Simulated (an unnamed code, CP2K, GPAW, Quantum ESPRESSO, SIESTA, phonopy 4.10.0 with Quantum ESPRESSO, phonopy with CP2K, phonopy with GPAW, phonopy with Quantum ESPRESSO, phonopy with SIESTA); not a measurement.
# K3HO (Pm-3m): frozen phonons in the unit cell

Aim: the zone-centre modes of K3HO (Pm-3m) from the forces on displaced atoms, in more than one program.

Method: DFT LDA, plane waves, GBRV ultrasoft pseudopotentials (first level), in Quantum ESPRESSO 7.5.

The structure was built from a prototype and need not be the compound's stable phase.

### 1. The structure

The structure is cubic, space group Pm-3m (No. 221). Conventional cell: a = 5.282 Å, b = 5.282 Å, c = 5.282 Å, α = 90.00°, β = 90.00°, γ = 90.00°. Nearest to H lie 12 K at 3.73 Å. Nearest to O lie 6 K at 2.64 Å. Nearest to K lie 2 O at 2.64 Å. Farther neighbours and most contacts between anions are not listed.

### 2. A probe with smearing

A cheap run with smearing and empty bands tells whether the crystal has a gap, which sets the smearing width and the k meshes later on.

This step: DFT LDA, scalar-relativistic, plane waves, PAW; PAW set soft_1 (unnamed code).

input.yaml

```yaml
crystal:
  lattice:
    - [5.282, 0.0, 0.0]
    - [0.0, 5.282, 0.0]
    - [0.0, 0.0, 5.282]
  atoms:
    - { symbol: H, position: [0.0, 0.0, 0.0] }
    - { symbol: O, position: [0.5, 0.5, 0.5] }
    - { symbol: K, position: [0.5, 0.5, 0.0] }
    - { symbol: K, position: [0.5, 0.0, 0.5] }
    - { symbol: K, position: [0.0, 0.5, 0.5] }
kpoints:
  mp_grid: { grid: [4, 4, 4] }
hamiltonian:
  xc: lda
  pseudopotentials: { kind: paw, paw: { folder: soft_1 }, xc_functional: pbe }
scf:
  occupations: { method: gaussian, width: 0.1 }
output:
  forces: true
  stress: true
  eigenvalues: true
```

The run is started by

```bash
> dft run input.yaml --threads 2 --pin off --max-ram 5120MiB --backend cpu --events-out ev --progress --plain --runs-dir out
```

Numbers of over 12 decimals in the logs are rounded to 6 here.

The program printed:

```text
Engine: dft, aarch64-unknown-linux-gnu
Pseudopotentials: kind: paw
Pseudopotential: H, paw, valence charge 1, recommended cutoff 420 eV (normal), soft_1/H.paw
Pseudopotential: O, paw, valence charge 6, recommended cutoff 420 eV (normal), soft_1/O.paw
Pseudopotential: K, paw, valence charge 9, recommended cutoff 420 eV (normal), soft_1/K.paw
Functional definition: SPW92
  exchange = slater_x
  correlation = pw_c
Crystal: 5 atoms, lattice volume = 147.365 Å³
Basis set: ecut = 420 eV, 2897 PW (Γ)
Bands: 22, of which v1, the nominal top of the filled ones, is band 17 counted from 1 (16 counted from 0)
Symmetry: 48 space group operations
Space group: Pm-3m (ITA 221), of the structure as read, at distance tolerance 5.3e-5 Å
k-points: 10 of 64
Non-local potential: H, projectors of the file, l = 0: 2, l = 1: 1
Non-local potential: O, projectors of the file, l = 0: 2, l = 1: 2, l = 2: 1
[...]
Σ components = -5060.279517   (vs F -5060.279517, Δ=0.00e0)
--- Forces (eV/Å), atoms counted from 1 ---
  atom   1  H     -0.00000000     0.00000000    -0.00000000
  atom   2  O      0.00000000    -0.00000000    -0.00000000
  atom   3  K      0.00000000     0.00000000    -0.00000000
  atom   4  K      0.00000000    -0.00000000     0.00000000
  atom   5  K      0.00000000     0.00000000    -0.00000000
  max |Σ_I F_I| component: 6.80e-29 eV/Å
--- Stress (GPa, compression-positive) ---
       -2.669162       0.000000       0.000000
        0.000000      -2.669162       0.000000
       -0.000000       0.000000      -2.669162
  P = ⅓ Tr σ = -2.6692 GPa (-26.692 kbar)
--- Band table (eV; the first three rows and the last of 10) ---
  k-point 0: bands = [... 13 lower, 0.2961, 2.1433, 2.1433, 2.1433, 5.0929, 5.6537, 5.6537, 6.9515]
  k-point 1: bands = [... 13 lower, 0.4791, 1.8292, 2.1034, 2.1034, 4.3938, 5.7478, 6.0596, 6.6723]
  k-point 2: bands = [... 13 lower, 0.6687, 1.6003, 2.0647, 2.0647, 3.6844, 6.1968, 6.5008, 6.5008]
  k-point 9: bands = [... 13 lower, 1.0341, 1.2322, 1.2322, 1.2322, 5.6895, 5.6895, 5.6895, 6.6176]
[key lines of the parts left out:]
SCF converged after 10 iterations
Free energy (F): -5060.279517 eV
Fermi energy:    2.913834 eV
```

Wall time 0.93 s (2 threads of Arm Neoverse V2, shared host); peak memory 0.32 GiB.

Numbers from this step:

```yaml
pressure: -2.669 GPa
gap_on_the_k_mesh: 1.541 eV
volume_per_atom: 29.47 Å³
```

A gap of 1.5 eV opens on this mesh, so the crystal is taken as an insulator; the start stands at -2.7 GPa.

### 3. The level's own cell, Quantum ESPRESSO LDA

A level has its own equilibrium cell, which is sought here; levels that aren't relaxed below take the first one's cell. Plane waves with GBRV ultrasoft potentials: the basis doesn't move with the atoms and converges with the cutoff.

This step: DFT LDA, plane waves, GBRV ultrasoft pseudopotentials (Quantum ESPRESSO 7.5).

relax.py

```python
import os
import numpy as np
from ase.io import read, write
from ase.calculators.espresso import Espresso, EspressoProfile
from ase.constraints import FixSymmetry
from ase.optimize import BFGS
from ase.filters import FrechetCellFilter

def calculator(label):
    return Espresso(profile=EspressoProfile(command='mpirun -n 2 pw.x -nk 2', pseudo_dir=os.path.abspath('pseudo')), directory=label,
                    pseudopotentials={'H': 'H.upf', 'O': 'O.upf', 'K': 'K.upf'}, kpts=(4, 4, 4),
                    input_data=dict(ecutwfc=61.0, ecutrho=366.0, occupations='smearing', smearing='gaussian', degauss=0.002, conv_thr=1e-10,
                                    mixing_beta=0.7, electron_maxstep=200, tprnfor=True, tstress=True))

atoms = read('POSCAR')
atoms.set_constraint(FixSymmetry(atoms, symprec=1e-3))
atoms.calc = calculator('relax')
opt = BFGS(FrechetCellFilter(atoms), trajectory='relax.traj')
if not opt.run(fmax=0.002, steps=80):
    raise RuntimeError('relaxation not converged')
print('cell', atoms.cell.cellpar().round(4), 'volume per atom', round(atoms.get_volume() / len(atoms), 4))
```

POSCAR

```
H  O  K 
 1.0000000000000000
     5.2820000000000000    0.0000000000000000    0.0000000000000000
     0.0000000000000000    5.2820000000000000    0.0000000000000000
     0.0000000000000000    0.0000000000000000    5.2820000000000000
 H   O   K  
   1   1   3
Direct
  0.0000000000000000  0.0000000000000000  0.0000000000000000
  0.5000000000000000  0.5000000000000000  0.5000000000000000
  0.5000000000000000  0.5000000000000000  0.0000000000000000
  0.5000000000000000  0.0000000000000000  0.5000000000000000
  0.0000000000000000  0.5000000000000000  0.5000000000000000
```

The run is started by

```bash
> python relax.py
```

The program printed:

```text
[clock times left out]
Step          Energy          fmax
BFGS:    0    -2781.226746        0.508393
BFGS:    1    -2781.237289        0.497211
BFGS:    2    -2781.421353        0.137070
BFGS:    3    -2781.429296        0.030158
BFGS:    4    -2781.430678        0.001174
cell [ 5.0047  5.0047  5.0047 90.     90.     90.    ] volume per atom 25.0703
```

The steps of the relaxation:

```tsv
step	energy less that of the first step (eV)	volume (Å³)
1	0.0000	147.37
2	-0.0105	146.72
3	-0.1946	130.13
4	-0.2025	124.32
5	-0.2039	125.35
```

```tsv
conventional cell, symmetrised	before	after	change
a (Å)	5.282	5.005	-5.3 %
b (Å)	5.282	5.005	-5.3 %
c (Å)	5.282	5.005	-5.3 %
volume (Å³/atom)	29.47	25.07	-14.9 %
```

The relaxed structure:

```xyz
5
Lattice="5.0047 0.0000 0.0000 0.0000 5.0047 0.0000 0.0000 0.0000 5.0047" Properties=species:S:1:pos:R:3 pbc="T T T"
H     0.0000    0.0000    0.0000
O     2.5023    2.5023    2.5023
K     2.5023    2.5023    0.0000
K     2.5023    0.0000    2.5023
K     0.0000    2.5023    2.5023
```

Worked out from the results:

```yaml
volume_per_atom: 25.07 Å³
```

The cutoff is raised for this step, since the stress converges more slowly than the forces and a low one would shrink the cell.

### 4. Forces on displaced atoms, Quantum ESPRESSO LDA (own cell)

At the zone centre all cells move alike, so single atoms of the unit cell are moved, by 0.02 Å along the few directions that symmetry leaves unlike.

forces.py

```python
import os
import numpy as np
from ase.io import read, write
from ase.calculators.espresso import Espresso, EspressoProfile
from glob import glob

def calculator(label):
    return Espresso(profile=EspressoProfile(command='mpirun -n 2 pw.x -nk 2', pseudo_dir=os.path.abspath('pseudo')), directory=label,
                    pseudopotentials={'H': 'H.upf', 'O': 'O.upf', 'K': 'K.upf'}, kpts=(4, 4, 4),
                    input_data=dict(ecutwfc=45.0, ecutrho=270.0, occupations='smearing', smearing='gaussian', degauss=0.002, conv_thr=1e-10,
                                    mixing_beta=0.7, electron_maxstep=200, tprnfor=True, tstress=False))

forces = []
for name in sorted(glob('POSCAR-*')):
    atoms = read(name, format='vasp')
    atoms.calc = calculator(name.replace('POSCAR', 'disp'))
    forces.append(atoms.get_forces())
    print(name, 'energy', round(atoms.get_potential_energy(), 6), 'eV  largest force', round(float(abs(forces[-1]).max()), 5), 'eV/A', flush=True)
np.save('forces.npy', np.array(forces))
```

POSCAR

```
H  O  K 
 1.0000000000000000
     5.0046809000000012    0.0000000000000000    0.0000000000000000
     0.0000000000000000    5.0046809000000012    0.0000000000000000
     0.0000000000000000    0.0000000000000000    5.0046809000000012
 H   O   K  
   1   1   3
Direct
  0.0000000000000000  0.0000000000000000  0.0000000000000000
  0.5000000000000000  0.5000000000000000  0.5000000000000000
  0.5000000000000000  0.5000000000000000  0.0000000000000000
  0.5000000000000000  0.0000000000000000  0.5000000000000000
  0.0000000000000000  0.5000000000000000  0.5000000000000000
```

displace.py

```python
import phonopy
from phonopy.interface.calculator import read_crystal_structure, write_supercells_with_displacements

cell, info = read_crystal_structure('POSCAR', interface_mode='vasp')
ph = phonopy.Phonopy(cell, supercell_matrix=[1, 1, 1], primitive_matrix='P')
ph.generate_displacements(distance=0.02)
write_supercells_with_displacements('vasp', ph.supercell, ph.supercells_with_displacements)
ph.save('phonopy_disp.yaml')
print(len(ph.supercells_with_displacements), 'displaced supercells of', len(ph.supercell), 'atoms')
```

The run is started by

```bash
> python displace.py
> python forces.py
```

The program printed:

```text
POSCAR-001 energy -2781.397887 eV  largest force 0.00712 eV/A
POSCAR-002 energy -2781.397177 eV  largest force 0.0682 eV/A
POSCAR-003 energy -2781.397308 eV  largest force 0.07581 eV/A
```

The largest force components lie between 0.0071 and 0.076 eV/Å. The forces are taken at 45 Ry, well under the cutoff of the relaxation, so they carry a larger basis error.

### 5. From forces to phonons, Quantum ESPRESSO LDA (own cell)

Forces over shifts give the constants, symmetry fills in the rest, and the drift of the forces is removed so that the acoustic modes vanish at Γ.

phonons.py

```python
import numpy as np
import phonopy

ph = phonopy.load('phonopy_disp.yaml', produce_fc=False, is_nac=False)
f = np.load('forces.npy')
ph.forces = f - f.mean(axis=1, keepdims=True)
ph.produce_force_constants()
ph.symmetrize_force_constants()
ph.run_qpoints([[0, 0, 0]])
print('THz', np.round(ph.qpoints.frequencies[0], 3))
ph.set_irreps([0, 0, 0], degeneracy_tolerance=0.05)
ph.show_irreps()
```

The run is started by

```bash
> python phonons.py
```

The program printed:

```text
THz [-4.993 -4.993 -4.993 -1.024 -1.024 -1.024 -0.     0.     0.     6.12
  6.12   6.12   8.779  8.779  8.779]

-------------------------------
  Irreducible representations
-------------------------------
q-point: [0. 0. 0.]
Point group: m-3m
Point group at q-point: m-3m

Original rotation matrices:

     1         2         3         4         5         6
 --------  --------  --------  --------  --------  --------
  1  0  0  -1  0  0   0 -1  0   0  1  0  -1  0  0   1  0  0
  0  1  0   0 -1  0   1  0  0  -1  0  0   0 -1  0   0  1  0
  0  0  1   0  0 -1   0  0  1   0  0 -1   0  0  1   0  0 -1

     7         8         9        10        11        12
 --------  --------  --------  --------  --------  --------
  0  1  0   0 -1  0   1  0  0  -1  0  0   0 -1  0   0  1  0
 -1  0  0   1  0  0   0 -1  0   0  1  0  -1  0  0   1  0  0
  0  0  1   0  0 -1   0  0 -1   0  0  1   0  0 -1   0  0  1

    13        14        15        16        17        18
 --------  --------  --------  --------  --------  --------
 -1  0  0   1  0  0   0  1  0   0 -1  0   0  0  1   0  0 -1
  0  1  0   0 -1  0   1  0  0  -1  0  0   1  0  0  -1  0  0
  0  0 -1   0  0  1   0  0 -1   0  0  1   0  1  0   0 -1  0

    19        20        21        22        23        24
 --------  --------  --------  --------  --------  --------
  0  0  1   0  0 -1   0  0  1   0  0 -1   0  0  1   0  0 -1
  0 -1  0   0  1  0  -1  0  0   1  0  0   0  1  0   0 -1  0
  1  0  0  -1  0  0   0 -1  0   0  1  0  -1  0  0   1  0  0

    25        26        27        28        29        30
 --------  --------  --------  --------  --------  --------
  0  0 -1   0  0  1   0  0 -1   0  0  1   0  0 -1   0  0  1
  1  0  0  -1  0  0   0 -1  0   0  1  0  -1  0  0   1  0  0
  0 -1  0   0  1  0  -1  0  0   1  0  0   0  1  0   0 -1  0

    31        32        33        34        35        36
 --------  --------  --------  --------  --------  --------
  0  0 -1   0  0  1   0  1  0   0 -1  0   1  0  0  -1  0  0
[...]
37        38        39        40        41        42
 --------  --------  --------  --------  --------  --------
[...]
43        44        45        46        47        48
 --------  --------  --------  --------  --------  --------
[...]
Transformation matrix:

 1.000  0.000  0.000
 0.000  1.000  0.000
 0.000  0.000  1.000

Rotation matrices after transformation matrix:

     E         i        C4        S4       C4^2       sgh
 --------  --------  --------  --------  --------  --------
[...]
C4        S4       C4^2       sgh       C2        sgd
 --------  --------  --------  --------  --------  --------
[...]
C4^2       sgh       C2        sgd       C3        S6
 --------  --------  --------  --------  --------  --------
[...]
C2        sgd       C3        S6        C4        S4
 --------  --------  --------  --------  --------  --------
[...]
C3        S6        C2        sgd       C3        S6
 --------  --------  --------  --------  --------  --------
[...]
C4        S4        C3        S6        C4        S4
 --------  --------  --------  --------  --------  --------
[...]
0  1  0   0 -1  0   0  0  1   0  0 -1   0  0  1   0  0 -1
  1  0  0  -1  0  0   1  0  0  -1  0  0   0 -1  0   0  1  0

    C3        S6        C2        sgd       C3        S6
 --------  --------  --------  --------  --------  --------
  0 -1  0   0  1  0  -1  0  0   1  0  0   0 -1  0   0  1  0
  0  0  1   0  0 -1   0  0  1   0  0 -1   0  0 -1   0  0  1
 -1  0  0   1  0  0   0  1  0   0 -1  0   1  0  0  -1  0  0

    C2        sgd       C3        S6        C4        S4
 --------  --------  --------  --------  --------  --------
 -1  0  0   1  0  0   0  1  0   0 -1  0   1  0  0  -1  0  0
  0  0 -1   0  0  1   0  0 -1   0  0  1   0  0 -1   0  0  1
  0 -1  0   0  1  0  -1  0  0   1  0  0   0  1  0   0 -1  0

Character table:

  1 (  -4.993): T1u
    ( 3,   0.0) ( 3, 180.0) ( 1,   0.0) ( 1, 180.0) ( 1, 180.0) ( 1,   0.0)
    ( 1,   0.0) ( 1, 180.0) ( 1, 180.0) ( 1,   0.0) ( 1, 180.0) ( 1,   0.0)
    ( 1, 180.0) ( 1,   0.0) ( 1, 180.0) ( 1,   0.0) ( 0,   0.0) ( 0,   0.0)
    ( 1, 180.0) ( 1,   0.0) ( 0,   0.0) ( 0,   0.0) ( 1,   0.0) ( 1, 180.0)
    ( 0,   0.0) ( 0,   0.0) ( 1, 180.0) ( 1,   0.0) ( 0,   0.0) ( 0,   0.0)
    ( 1,   0.0) ( 1, 180.0) ( 0,   0.0) ( 0,   0.0) ( 1,   0.0) ( 1, 180.0)
    ( 0,   0.0) ( 0,   0.0) ( 1, 180.0) ( 1,   0.0) ( 0,   0.0) ( 0,   0.0)
    ( 1, 180.0) ( 1,   0.0) ( 0,   0.0) ( 0,   0.0) ( 1,   0.0) ( 1, 180.0)

  4 (  -1.024): T2u
    ( 3,   0.0) ( 3, 180.0) ( 1, 180.0) ( 1,   0.0) ( 1, 180.0) ( 1,   0.0)
    ( 1, 180.0) ( 1,   0.0) ( 1, 180.0) ( 1,   0.0) ( 1,   0.0) ( 1, 180.0)
    ( 1, 180.0) ( 1,   0.0) ( 1,   0.0) ( 1, 180.0) ( 0,   0.0) ( 0,   0.0)
    ( 1,   0.0) ( 1, 180.0) ( 0,   0.0) ( 0,   0.0) ( 1, 180.0) ( 1,   0.0)
    ( 0,   0.0) ( 0,   0.0) ( 1,   0.0) ( 1, 180.0) ( 0,   0.0) ( 0,   0.0)
    ( 1, 180.0) ( 1,   0.0) ( 0,   0.0) ( 0,   0.0) ( 1, 180.0) ( 1,   0.0)
    ( 0,   0.0) ( 0,   0.0) ( 1,   0.0) ( 1, 180.0) ( 0,   0.0) ( 0,   0.0)
    ( 1,   0.0) ( 1, 180.0) ( 0,   0.0) ( 0,   0.0) ( 1, 180.0) ( 1,   0.0)

  7 (  -0.000): T1u
[...]
10 (   6.120): T1u
[...]
13 (   8.779): T1u
    ( 3,   0.0) ( 3, 180.0) ( 1,   0.0) ( 1, 180.0) ( 1, 180.0) ( 1,   0.0)
    ( 1,   0.0) ( 1, 180.0) ( 1, 180.0) ( 1,   0.0) ( 1, 180.0) ( 1,   0.0)
    ( 1, 180.0) ( 1,   0.0) ( 1, 180.0) ( 1,   0.0) ( 0,   0.0) ( 0,   0.0)
    ( 1, 180.0) ( 1,   0.0) ( 0,   0.0) ( 0,   0.0) ( 1,   0.0) ( 1, 180.0)
    ( 0,   0.0) ( 0,   0.0) ( 1, 180.0) ( 1,   0.0) ( 0,   0.0) ( 0,   0.0)
    ( 1,   0.0) ( 1, 180.0) ( 0,   0.0) ( 0,   0.0) ( 1,   0.0) ( 1, 180.0)
    ( 0,   0.0) ( 0,   0.0) ( 1, 180.0) ( 1,   0.0) ( 0,   0.0) ( 0,   0.0)
    ( 1, 180.0) ( 1,   0.0) ( 0,   0.0) ( 0,   0.0) ( 1,   0.0) ( 1, 180.0)
```

Worked out from the results:

```yaml
highest_optical_zone_centre_mode_no_lo_to_term: 292.9 cm⁻¹
lowest_optical_zone_centre_mode: -166.6 cm⁻¹
```

No LO-TO term; unit eigenvectors of the mass-weighted matrix. The modes at Γ (shares of kinetic energy by element, %) (negative means imaginary):

```tsv
mode	frequency (cm⁻¹)	symmetry	H %	O %	K %
1	-166.6	T1u	59	12	30
2	-166.6	T1u	59	12	30
3	-166.6	T1u	59	12	30
4	-34.2	T2u	0	0	100
5	-34.2	T2u	0	0	100
6	-34.2	T2u	0	0	100
7	0.0	T1u	1	12	87
8	0.0	T1u	1	12	87
9	0.0	T1u	1	12	87
10	204.1	T1u	39	10	51
11	204.1	T1u	39	10	51
12	204.1	T1u	39	10	51
13	292.9	T1u	1	66	32
14	292.9	T1u	1	66	32
15	292.9	T1u	1	66	32
```

Displacements in mode 3 (-166.6 cm⁻¹), the largest set to 1:
```
H1   0.00 -0.63  1.00
O2   0.00 -0.07  0.11
K3   0.00  0.04  0.06
K4   0.00 -0.04 -0.07
K5   0.00  0.04 -0.07
```

Displacements in mode 15 (292.9 cm⁻¹), the largest set to 1:
```
H1   0.00 -0.56  0.26
O2   0.00  1.00 -0.46
K3   0.00  0.02  0.21
K4   0.00 -0.44 -0.01
K5   0.00  0.02 -0.01
```

The lowest optical mode at Γ is imaginary, 167i cm⁻¹.

### 6. Forces on displaced atoms, GPAW LDA

Plane waves don't move with the atoms and converge with the cutoff; the PAW setups add fixed atomic parts.

This step: DFT LDA, scalar-relativistic, plane waves, GPAW PAW setups (GPAW 26.7.0).

forces.py

```python
import os
import numpy as np
from ase.io import read, write
from gpaw import GPAW, PW, FermiDirac
from glob import glob
from ase.parallel import parprint, world

def calculator(label):
    return GPAW(mode=PW(650), xc='LDA', kpts={'size': (6, 6, 6), 'gamma': True}, occupations=FermiDirac(0.01),
                convergence={'forces': 1e-4, 'density': 1e-7}, maxiter=200, txt=label + '.txt')

forces = []
for name in sorted(glob('POSCAR-*')):
    atoms = read(name, format='vasp')
    atoms.calc = calculator(name.replace('POSCAR', 'disp'))
    forces.append(atoms.get_forces())
    parprint(name, 'energy', round(atoms.get_potential_energy(), 6), 'eV  largest force', round(float(abs(forces[-1]).max()), 5), 'eV/A', flush=True)
if world.rank == 0:
    np.save('forces.npy', np.array(forces))
```

POSCAR is that of step 4.

displace.py is that of step 4.

The run is started by

```bash
> python displace.py
> mpirun -n 2 gpaw python forces.py
```

The program printed:

```text
POSCAR-001 energy -16.922595 eV  largest force 0.00707 eV/A
POSCAR-002 energy -16.921907 eV  largest force 0.06886 eV/A
POSCAR-003 energy -16.922038 eV  largest force 0.07656 eV/A
```

Hardware: 2 MPI ranks.

Numbers from this step:

* net force left over, by displaced cell: 0, 3.40e-4, 0 eV/Å

The largest force components lie between 0.0071 and 0.077 eV/Å.

(Part 1 of 3 ends here.)

[Host names and launcher messages were left out of these logs when they were recorded.]

[Logs are printed without paths, hosts, clocks, repeated set-up lines and the standing remarks that a program may print on its own settings, such as how far it seeks lower states.]

[Hosts, paths, dates, database ids (printed as entryN), source tags and the programs' standing remarks are cut or masked in the printed files.]
